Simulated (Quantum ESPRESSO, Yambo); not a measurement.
Planning a run of Quantum ESPRESSO 7.5 on MoSeS (2H monolayer (Janus)). The input:

```
&control
  calculation = 'nscf'
  prefix = 'x'
  outdir = 'o'
  pseudo_dir = 'pseudo'
/
&system
  ibrav = 0
  nat = 3
  ntyp = 3
  ecutwfc = 104.0
  nbnd = 78
  force_symmorphic = .true.
  noncolin = .true.
  lspinorb = .true.
/
&electrons
  conv_thr = 1e-9
  electron_maxstep = 80
  diago_full_acc = .true.
  diago_thr_init = 5e-6
/
ATOMIC_SPECIES
  Mo 95.95 Mo.upf
  S 32.06 S.upf
  Se 78.971 Se.upf
CELL_PARAMETERS angstrom
  3.2520934901 -0.0000000000 0.0000000000
  -1.6260467450 2.8163955779 0.0000000000
  0.0000000000 0.0000000000 16.0000000000
ATOMIC_POSITIONS crystal
  Mo 0.3333333333 0.6666666667 0.5036921171
  S 0.6666666667 0.3333333333 0.5991880255
  Se 0.6666666667 0.3333333333 0.3971198574
K_POINTS automatic
  9 9 1 0 0 0
```

```sh
OMP_NUM_THREADS=1 mpirun -n 8 pw.x -nk 4 -in pw.in > pw.out
```

Question: Estimate wall time and host memory on 8 MPI ranks of Intel Xeon 6975P-C (Granite Rapids), shared host.

It took 16 s; on shared hardware allow 7.8 s to 31 s. Peak host memory was 1.7 GiB.

[Paths, hosts, dates, memory and timing lines, banners, echoed tables and standing remarks are left out of the program output.]

[Logs are printed without paths, hosts, clocks, repeated set-up lines and the standing remarks that a program may print on its own settings, such as how far it seeks lower states.]

[Runs of the session that timed out or met a known fault of the program may be left out.]

[Hosts, paths, dates, database ids (printed as entryN), source tags and the programs' standing remarks are cut or masked in the printed files.]
